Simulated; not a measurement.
# Squeezing and shearing fluorite-type ZrO2, displaced supercell (96 atoms): runs compared

Aim: relax fluorite-type ZrO2, displaced supercell (96 atoms), then change its volume and shape to read moduli from the stress.

Computed with an electronic-structure code: Kohn-Sham DFT, PBE, PAW (set soft_1), plane waves.

### Step 1. The cell as built

The cell holds 96 atoms: 32 Zr and 64 O. Cell: a = 10.140 Å, b = 10.140 Å, c = 10.140 Å, α = 90.0°, β = 90.0°, γ = 90.0°. It derives from ZrO2 (fluorite-type), repeated 2×2×2. Fluorite-type ZrO2 (a = 5.07 Å), 2 x 2 x 2 conventional cells; every coordinate displaced by a Gaussian of 0.09 Å.

Limits known from the start: Only the Γ point is sampled.

### Step 2. The reference run

The reference is a single point at the end of the relaxation.

Every strained cell starts from the geometry of this run, and its atoms are relaxed with the cell held.

Its input, with most atom lines left out:

```yaml
crystal:
  lattice:
    - [10.3204, 0.43138, 0.0]
    - [0.43138, 10.32037, 0.0]
    - [0.0, 0.0, 10.46385]
  atoms:
    - { symbol: Zr, position: [0.99948, 0.00019, 0.00677] }
    - { symbol: O, position: [0.12165, 0.12236, 0.09847] }
    - { symbol: O, position: [0.41047, 0.41118, 0.34075] }
    - { symbol: Zr, position: [0.99862, 0.24933, 0.24585] }
    - { symbol: O, position: [0.16047, 0.41118, 0.41188] }
    - { symbol: O, position: [0.37644, 0.12715, 0.15415] }
    - { symbol: Zr, position: [0.24862, 0.99933, 0.24585] }
    [... atom lines 8 to 96 left out ...]
kpoints:
  mp_grid: { grid: [1, 1, 1] }
hamiltonian:
  xc: pbe
  pseudopotentials: { kind: paw, paw: { folder: soft_1 } }
scf:
  occupations: { method: fixed }
output:
  forces: true
  stress: true
  populations: true
  dos:
    method: { smearing: { sigma: 0.1 } }
    de: 0.1
    projected: { site_lists: { O: [O], Zr: [Zr] } }
  eigenvalues: true
  write_density: true
  write_potential: true
  volumetric_format: npy
```

| Quantity | Value |
| --- | --- |
| free energy per atom | -1774.6524 eV/atom |
| r.m.s. force component | 0.00055 eV/Å |
| pressure | 0.002428 GPa |

Filled and empty levels are parted by 4.00 eV at Γ alone; the mesh holds the band edges only if they fold onto it, so the gap at this level can be narrower or closed, while semilocal functionals tend to narrow gaps against experiment.

### Step 3. The runs

Each row is one run, on 4 threads of Arm Neoverse V1, shared host. The free energy is the program's total, comparable only between runs with the same functional, potentials and atoms.

```
                                 run  atoms    outcome  ionic steps, all passes  free energy (eV)     time  host memory (GiB)
           Single point at the start     96  converged                        -       -170341.662     19 s                1.5
              Cell and atoms relaxed     96  converged                       18       -170366.630  4.5 min                1.6
Single point at the relaxed geometry     96  converged                        -       -170366.630     29 s                1.7
                         Volume -3 %     96  converged                        2       -170365.901     40 s                1.6
                         Volume +3 %     96  converged                        2       -170365.982     41 s                1.7
                         Volume -6 %     96  converged                        3       -170363.605     54 s                1.6
                         Volume +6 %     96  converged                        3       -170364.279     58 s                1.7
                        Volume -10 %     96  converged                        3       -170357.535     53 s                1.6
            Stretched by 1 % along x     96  converged                        2       -170366.488     31 s                1.7
           Compressed by 1 % along x     96  converged                        2       -170366.474     30 s                1.7
                Sheared by 2 % in xy     96  converged                        3       -170366.572     57 s                1.7
```

In some runs the program notes that the atoms just miss a symmetry operation, the SCF threshold is loose for the stress and positions were snapped to a detected symmetry.

### Step 4. Pressure against volume

Atoms are relaxed at each volume, in the scaled cell.

```
volume change (%)  volume (Å³/atom)  energy change (meV/atom)  pressure (GPa)  largest move on relaxing (Å)  bonds  gap (eV)
              -10            10.430                     94.73           28.90                          0.04    224                4.27
               -6            10.894                     31.50           15.39                          0.03    224                4.14
               -3            11.242                      7.59            7.22                          0.01    224                4.09
               +0            11.589                      0.00            0.00                             -    224                4.00
               +3            11.937                      6.75           -6.15                          0.01    224                3.91
               +6            12.285                     24.49          -10.63                          0.06    224                3.91
```

### Step 5. Uniaxial strain and shear

Stress (GPa, compression positive) less that of the relaxed cell, atoms relaxed:

```
                   strain      xx      yy      zz      xy  energy change (meV/atom)
 stretched by 1 % along x  -4.220  -1.304  -1.323   0.112                      1.48
compressed by 1 % along x   4.397   1.407   1.433  -0.120                      1.62
     sheared by 2 % in xy   0.244   0.244  -0.654  -0.920                      0.60
```

### Step 6. Outcome

The bulk modulus, from the slope of pressure against ln V over the three points nearest the relaxed volume, is 223 GPa; a quadratic over all points gives a pressure derivative of about 5.1. The gap goes from 4.27 eV at the smallest volume to 3.91 eV at the largest, -2.4 eV per unit of ln V by a straight line, not monotonically (lowest 3.91, highest 4.27 eV), on the run's k-points. In the Cartesian axes of the cell, finite differences give C11 = 431, C12 = 136, C13 = 138 and C66 = 46.0 GPa (the shear of 2 % is the engineering strain, εxy = 0.01). The mean of C11, C12 and C13, which equals the bulk modulus in a cubic or isotropic solid, is 235 GPa: it agrees with the bulk modulus within 10 %.

**Limits.** Strains are finite and relaxations stop at the force tolerance of the input, which can leave moduli too stiff; they are those of a static cell at zero temperature. Volumes are changed with the cell's shape held, so in an anisotropic solid the modulus lies over the one under free hydrostatic load. The program notes that the SCF threshold of the relaxations is loose for the stress. The title names the fluorite type, whose metal atoms have 8 neighbours, but here they have 7.0 on average by the page's cutoffs, so the cell has left that structure.

The DFT runs together took 11 min of wall time.

[Logs are printed without paths, hosts, clocks, repeated set-up lines and the standing remarks that a program may print on its own settings, such as how far it seeks lower states.]

[Hosts, paths, dates, database ids (printed as entryN), source tags and the programs' standing remarks are cut or masked in the printed files.]
